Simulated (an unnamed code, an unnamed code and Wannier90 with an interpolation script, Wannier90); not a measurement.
# Settings in Wannier-interpolated G0W0: CsGeCl3 (R3m)

How do the Wannier model and the GW settings move the interpolated bands of CsGeCl3 (R3m)?

Program: Wannier90 4.0.3. Level of theory: maximally localised Wannier functions from the overlaps of LDA states (plane waves, PAW). Results are calculated unless marked as measured.

## (1) The starting structure

It takes space group R3m (No. 160, trigonal). Conventional cell: a = 7.694 Å, b = 7.694 Å, c = 9.535 Å, α = 90.00°, β = 90.00°, γ = 120.00°. Nearest to Cs lie 12 Cl at 3.86 to 3.90 Å. Nearest to Ge lie 3 Cl at 2.37 Å. Nearest to Cl lie 2 Ge at 2.37 to 3.10 Å and 4 Cs at 3.86 to 3.90 Å. Farther neighbours and most contacts between anions are not listed.

The cell and positions are those that the Materials Project relaxed with its own functionals (PBE, PBE+U or r2SCAN), kept fixed. Spin-orbit coupling is left out unless a step names it.

## (2) Wannier model on 8×8×8, by Wannier90

Contents of w.win:

```
num_iter = 1200
conv_tol = 1.0e-8
conv_window = 5
dis_num_iter = 4000
dis_conv_tol = 1.0e-8
dis_mix_ratio = 0.7
write_hr = true
use_ws_distance = false
num_print_cycles = 50
! dft wannier90 interface
! projections by site (counted from 0) and shell: 2 3P, 3 3P, 4 3P, 1 4P
! states of the run's bands (counted from 1): 1-31
num_bands = 31
num_wann  = 12
dis_win_min = -1.66
dis_win_max = 9.99
dis_froz_min = -1.66
dis_froz_max = 5.93
guiding_centres = true

begin unit_cell_cart
Ang
       3.8468163907054476        2.220960478696855             3.1783005336
      -3.8468163907054476        2.220960478696855             3.1783005336
                      0.0        -4.44192095739371             3.1783005336
end unit_cell_cart

begin atoms_frac
Cs                0.99840335               0.99840335               0.99840335
Ge                0.51553315               0.51553315               0.51553315
Cl                0.49671267               0.49671267               0.94863817
Cl                0.49671267               0.94863817               0.49671267
Cl                0.94863817               0.49671267               0.49671267
end atoms_frac

mp_grid = 8 8 8

[... the mesh's points ...]
```

Command:

```console
> OMP_NUM_THREADS=1 mpirun -n 8 wannier90.x w > wannier90.x.log
```

Output:

```text
TEM
                                    ------

                              Lattice Vectors (Ang)
                    a_1     3.846816   2.220960   3.178301
                    a_2    -3.846816   2.220960   3.178301
                    a_3     0.000000  -4.441921   3.178301

                   Unit Cell Volume:     162.92529  (Ang^3)

                        Reciprocal-Space Vectors (Ang^-1)
                    b_1     0.816673   0.471507   0.658967
                    b_2    -0.816673   0.471507   0.658967
                    b_3     0.000000  -0.943013   0.658967

 *----------------------------------------------------------------------------*
 |   Site       Fractional Coordinate          Cartesian Coordinate (Ang)     |
 +----------------------------------------------------------------------------+
 | cs   1   0.99840   0.99840   0.99840   |   -0.00000   0.00000   9.51968    |
 | ge   1   0.51553   0.51553   0.51553   |    0.00000  -0.00000   4.91556    |
 | cl   1   0.49671   0.49671   0.94864   |   -0.00000  -2.00742   6.17246    |
 | cl   2   0.49671   0.94864   0.49671   |   -1.73847   1.00371   6.17246    |
 | cl   3   0.94864   0.49671   0.49671   |    1.73847   1.00371   6.17246    |
 *----------------------------------------------------------------------------*
                                ------------
                                K-POINT GRID
                                ------------

             Grid size =  8 x  8 x  8      Total points =  512

 *---------------------------------- MAIN ------------------------------------*
 |  Number of Wannier Functions               :                12             |
 |  Number of Objective Wannier Functions     :                12             |
 |  Number of input Bloch states              :                31             |
 |  Output verbosity (1=low, 5=high)          :                 1             |
 |  Timing Level (1=low, 5=high)              :                 1             |
 |  Optimisation (0=memory, 3=speed)          :                 3             |
 |  Length Unit                               :               Ang             |
 |  Post-processing setup (write *.nnkp)      :                 F             |
 |  Using Gamma-only branch of algorithms     :                 F             |
 *----------------------------------------------------------------------------*
 *------------------------------- WANNIERISE ---------------------------------*
 |  Total number of iterations                :              1200             |
 |  Number of CG steps before reset           :                 5             |
 |  Trial step length for line search         :             2.000             |
 |  Convergence tolerence                     :         0.100E-07             |
 |  Convergence window                        :                 5             |
[...]
[... cut ...]
--------------------------------------------------------
 Cycle:    800
[...]
Sum of centres and spreads (  0.000000,  0.001926, 69.850652 )    25.10423978

    800    -0.204E-04     0.0048019923       25.1042397765      15.62  <-- CONV
        O_D=      0.0144461 O_OD=      0.9682742 O_TOT=     25.1042398 <-- SPRD
 Delta: O_D=  0.1178881E-05 O_OD= -0.2153817E-04 O_TOT= -0.2035929E-04 <-- DLTA
 ------------------------------------------------------------------------------
 Cycle:    850
[...]
Sum of centres and spreads (  0.000000,  0.001942, 69.850619 )    25.10303891

    850    -0.253E-04     0.0050911624       25.1030389124      16.46  <-- CONV
        O_D=      0.0145036 O_OD=      0.9670158 O_TOT=     25.1030389 <-- SPRD
 Delta: O_D=  0.1503086E-05 O_OD= -0.2679405E-04 O_TOT= -0.2529096E-04 <-- DLTA
[...]
Delta: O_D=  0.2318031E-05 O_OD= -0.2686504E-04 O_TOT= -0.2454701E-04 <-- DLTA
[...]
Cycle:   1150
[...]
1150    -0.239E-04     0.0049466785       25.0965482752      21.47  <-- CONV
        O_D=      0.0146797 O_OD=      0.9603491 O_TOT=     25.0965483 <-- SPRD
 Delta: O_D=  0.6556833E-06 O_OD= -0.2460434E-04 O_TOT= -0.2394866E-04 <-- DLTA
[...]
Cycle:   1200
[...]
Sum of centres and spreads (  0.000000,  0.002004, 69.850388 )    25.09543142

   1200    -0.252E-04     0.0054575097       25.0954314210      22.30  <-- CONV
        O_D=      0.0146969 O_OD=      0.9592150 O_TOT=     25.0954314 <-- SPRD
 Delta: O_D=  0.1318787E-05 O_OD= -0.2652450E-04 O_TOT= -0.2520571E-04 <-- DLTA
 ------------------------------------------------------------------------------
 Final State
[...]
WF centre and spread   11  ( -0.000000, -0.118726,  4.862833 )     3.05574902
  WF centre and spread   12  (  0.000000,  0.296132,  4.815742 )     2.97933322
  Sum of centres and spreads (  0.000000,  0.002004, 69.850388 )    25.09543142

         Spreads (Ang^2)       Omega I      =    24.121519504
        ================       Omega D      =     0.014696949
                               Omega OD     =     0.959214967
    Final Spread (Ang^2)       Omega Total  =    25.095431421
 ------------------------------------------------------------------------------

 Writing checkpoint file w.chk... done

 *---------------------------------------------------------------------------*
 |                               PLOTTING                                    |
 *---------------------------------------------------------------------------*

 *===========================================================================*
 |                             TIMING INFORMATION                            |
 *===========================================================================*
 |    Tag                                                Ncalls      Time (s)|
 |---------------------------------------------------------------------------|
 |kmesh: get                                        :         1         0.144|
 |overlap: read                                     :         1         4.542|
 |dis: main                                         :         1         2.256|
 |wann: main                                        :         1        20.144|
 |plot: main                                        :         1         0.154|
 *---------------------------------------------------------------------------*
 All done: wannier90 exiting
```

It took 28 s on 8 MPI ranks of Arm Neoverse V1, shared host.

The loop ended before it converged.

## (3) Wannier model on 8×8×8, by Wannier90

Edit w.win of step 2 so:

```diff
@@ -10,10 +10,10 @@
 ! dft wannier90 interface
-! projections by site (counted from 0) and shell: 2 3P, 3 3P, 4 3P, 1 4P
-! states of the run's bands (counted from 1): 1-31
-num_bands = 31
-num_wann  = 12
+! projections by site (counted from 0) and shell: 2 3P, 3 3P, 4 3P, 0 6S, 1 4P
+! states of the run's bands (counted from 1): 1-61
+num_bands = 61
+num_wann  = 13
 dis_win_min = -1.66
-dis_win_max = 9.99
+dis_win_max = 19.7
 dis_froz_min = -1.66
-dis_froz_max = 5.93
+dis_froz_max = 7.53
 guiding_centres = true
```

Output:

```text
[banner, memory and clock lines left out]
TEM
                                    ------

                              Lattice Vectors (Ang)
                    a_1     3.846816   2.220960   3.178301
                    a_2    -3.846816   2.220960   3.178301
                    a_3     0.000000  -4.441921   3.178301

                   Unit Cell Volume:     162.92529  (Ang^3)

                        Reciprocal-Space Vectors (Ang^-1)
                    b_1     0.816673   0.471507   0.658967
                    b_2    -0.816673   0.471507   0.658967
                    b_3     0.000000  -0.943013   0.658967

 *----------------------------------------------------------------------------*
 |   Site       Fractional Coordinate          Cartesian Coordinate (Ang)     |
 +----------------------------------------------------------------------------+
 | cs   1   0.99840   0.99840   0.99840   |   -0.00000   0.00000   9.51968    |
 | ge   1   0.51553   0.51553   0.51553   |    0.00000  -0.00000   4.91556    |
 | cl   1   0.49671   0.49671   0.94864   |   -0.00000  -2.00742   6.17246    |
 | cl   2   0.49671   0.94864   0.49671   |   -1.73847   1.00371   6.17246    |
 | cl   3   0.94864   0.49671   0.49671   |    1.73847   1.00371   6.17246    |
 *----------------------------------------------------------------------------*
                                ------------
                                K-POINT GRID
                                ------------

             Grid size =  8 x  8 x  8      Total points =  512

 *---------------------------------- MAIN ------------------------------------*
 |  Number of Wannier Functions               :                13             |
 |  Number of Objective Wannier Functions     :                13             |
[...]
Delta: O_D=  0.4977711E-06 O_OD= -0.2857425E-04 O_TOT= -0.2807648E-04 <-- DLTA
 Cycle:   1200
[...]
Sum of centres and spreads (  0.000000,  0.001944, 80.725486 )    30.73784097

   1200    -0.241E-04     0.0052583478       30.7378409654     226.63  <-- CONV
        O_D=      0.0453745 O_OD=      1.1545563 O_TOT=     30.7378410 <-- SPRD
 Delta: O_D=  0.1364666E-05 O_OD= -0.2545211E-04 O_TOT= -0.2408744E-04 <-- DLTA
 Final State
[...]
WF centre and spread   12  (  0.000000, -0.077589,  4.849732 )     3.12306712
  WF centre and spread   13  ( -0.000000,  0.271472,  4.788416 )     2.98152071
  Sum of centres and spreads (  0.000000,  0.001944, 80.725486 )    30.73784097

         Spreads (Ang^2)       Omega I      =    29.537910154
        ================       Omega D      =     0.045374491
                               Omega OD     =     1.154556320
    Final Spread (Ang^2)       Omega Total  =    30.737840965

 Writing checkpoint file w.chk... done

 *---------------------------------------------------------------------------*
 |                               PLOTTING                                    |
 *---------------------------------------------------------------------------*

 *===========================================================================*
 |                             TIMING INFORMATION                            |
 *===========================================================================*
 |    Tag                                                Ncalls      Time (s)|
 |---------------------------------------------------------------------------|
 |kmesh: get                                        :         1         0.144|
 |overlap: read                                     :         1        17.223|
 |dis: main                                         :         1       195.744|
 |wann: main                                        :         1        31.270|
 |plot: main                                        :         1         0.181|
 *---------------------------------------------------------------------------*
 All done: wannier90 exiting
```

Wall time 4.1 min (8 MPI ranks).

Frozen up to 4.07 eV; above it the model need not follow the bands. Electronic bands along the path, in eV, zero at the valence-band top; v1 is the highest filled band, c1 the lowest empty one:

| point | v4 | v3 | v2 | v1 | c1 | c2 | c3 | c4 |
| --- | --- | --- | --- | --- | --- | --- | --- | --- |
| Γ | -2.60 | -2.50 | -2.50 | -2.31 | 3.21 | 5.68 | 5.76 | 5.76 |
| halfway | -2.44 | -2.44 | -2.39 | -1.67 | 3.65 | 3.65 | 3.78 | 5.81 |
| T | -2.23 | -2.23 | -2.16 | 0.00 | 1.97 | 1.97 | 1.98 | 6.78 |
| halfway | -2.23 | -2.23 | -2.16 | 0.00 | 1.97 | 1.97 | 1.99 | 6.78 |
| H2 | -2.23 | -2.23 | -2.16 | 0.00 | 1.97 | 1.97 | 1.99 | 6.78 |
| jump to H0 | -2.23 | -2.23 | -2.16 | 0.00 | 1.97 | 1.97 | 1.99 | 6.78 |
| halfway | -2.57 | -2.47 | -2.34 | -1.04 | 2.39 | 3.58 | 3.72 | 6.36 |
| L | -2.74 | -2.63 | -2.61 | -1.58 | 2.81 | 5.34 | 5.38 | 5.52 |
| halfway | -2.69 | -2.62 | -2.54 | -2.07 | 3.76 | 4.43 | 5.52 | 5.55 |
| Γ | -2.60 | -2.50 | -2.50 | -2.31 | 3.21 | 5.68 | 5.76 | 5.76 |
| halfway | -2.82 | -2.57 | -2.50 | -1.77 | 3.82 | 4.03 | 5.16 | 5.41 |
| S0 | -2.69 | -2.68 | -2.20 | -0.75 | 2.35 | 2.45 | 5.00 | 6.66 |
| jump to S2 | -2.69 | -2.68 | -2.20 | -0.75 | 2.35 | 2.45 | 5.00 | 6.66 |
| halfway | -2.69 | -2.68 | -2.20 | -0.75 | 2.35 | 2.45 | 5.00 | 6.66 |
| F | -2.69 | -2.68 | -2.20 | -0.75 | 2.35 | 2.45 | 5.00 | 6.66 |
| halfway | -2.69 | -2.57 | -2.40 | -1.85 | 3.91 | 3.92 | 4.92 | 5.33 |
| Γ | -2.60 | -2.50 | -2.50 | -2.31 | 3.21 | 5.68 | 5.76 | 5.76 |

The same for Kohn-Sham, solved directly:

| point | v4 | v3 | v2 | v1 | c1 | c2 | c3 | c4 |
| --- | --- | --- | --- | --- | --- | --- | --- | --- |
| Γ | -2.60 | -2.50 | -2.50 | -2.31 | 3.21 | 4.09 | 4.09 | 4.80 |
| T | -2.23 | -2.23 | -2.16 | 0.00 | 1.97 | 1.97 | 1.98 | 5.06 |
| H2 | -2.23 | -2.23 | -2.16 | 0.00 | 1.97 | 1.97 | 1.99 | 5.06 |
| H0 | -2.23 | -2.23 | -2.16 | 0.00 | 1.97 | 1.97 | 1.99 | 5.06 |
| L | -2.74 | -2.63 | -2.61 | -1.58 | 2.81 | 4.53 | 5.02 | 5.17 |
| Γ | -2.60 | -2.50 | -2.50 | -2.31 | 3.21 | 4.09 | 4.09 | 4.80 |
| S0 | -2.69 | -2.68 | -2.20 | -0.75 | 2.35 | 2.45 | 4.87 | 5.38 |
| S2 | -2.69 | -2.68 | -2.20 | -0.75 | 2.35 | 2.45 | 4.87 | 5.38 |
| F | -2.69 | -2.68 | -2.20 | -0.75 | 2.35 | 2.45 | 4.87 | 5.38 |
| Γ | -2.60 | -2.50 | -2.50 | -2.31 | 3.21 | 4.09 | 4.09 | 4.80 |

The loop ended before it converged.

(Continued in part 2 of 3.)

[Paths, hosts, dates, memory and timing lines, banners, echoed tables and standing remarks are left out of the program output.]

[Logs are printed without paths, hosts, clocks, repeated set-up lines and the standing remarks that a program may print on its own settings, such as how far it seeks lower states.]

[Runs of the session that timed out or met a known fault of the program may be left out.]

[Hosts, paths, dates, database ids (printed as entryN), source tags and the programs' standing remarks are cut or masked in the printed files.]
